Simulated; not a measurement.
Records of electronic-structure calculations.

```
! title: Lattice dynamics of ScInSe3 (model cell, started as cubic perovskite with In in the octahedra)
! method: DFT PBEsol, scalar-relativistic, plane waves, PAW; PAW set soft_1
! program: unnamed code
! settings of one run: cutoff 420 eV, 8×8×8 k-mesh, 2×2×2 q-mesh, Methfessel-Paxton occupations, smearing width 0.2 eV, PAW set soft 1
! cost: 5 runs, 11 min in all on 4 threads of Arm Neoverse V1, shared host (the runs of this entry)
! notes: The structure was built from a prototype and need not be the compound’s stable phase. The program’s warnings: eigensolver not converged and vibrations at or below zero. With no gap, or one that is small against the smearing, the frequencies hang on the k mesh and the smearing, most of all near Kohn anomalies. The PAW files were made for PBE and serve the other functionals too. A phonon run warned that its eigensolver left some bands unconverged in a pass. The starting cell was built on a prototype and not taken from a measurement, so the phase need not exist. These are harmonic frequencies at zero temperature: [rest of the remark cut]
! space group after relaxation (within 0.01 Å): Pm-3m
! volume per atom: 26.7 Å³
! electronic character: no gap on this mesh
! highest optical mode at the zone centre (no LO-TO term): 274 cm⁻¹
! lowest optical zone-centre mode: -190 cm⁻¹
! lowest mode on the q mesh (acoustic modes at Γ apart): -190 cm⁻¹
! highest frequency on the path or at a solved wavevector: 276 cm⁻¹
! imaginary modes on the 2×2×2 q mesh: yes
CELL_PARAMETERS angstrom
5.11381 0.00000 0.00000
0.00000 5.11381 0.00000
0.00000 0.00000 5.11381
ATOMIC_POSITIONS crystal
Sc 0.00000 0.00000 0.00000
In 0.50000 0.50000 0.50000
Se 0.50000 0.50000 0.00000
Se 0.50000 0.00000 0.50000
Se 0.00000 0.50000 0.50000
```

[Logs are printed without paths, hosts, clocks, repeated set-up lines and the standing remarks that a program may print on its own settings, such as how far it seeks lower states.]

[Hosts, paths, dates, database ids (printed as entryN), source tags and the programs' standing remarks are cut or masked in the printed files.]
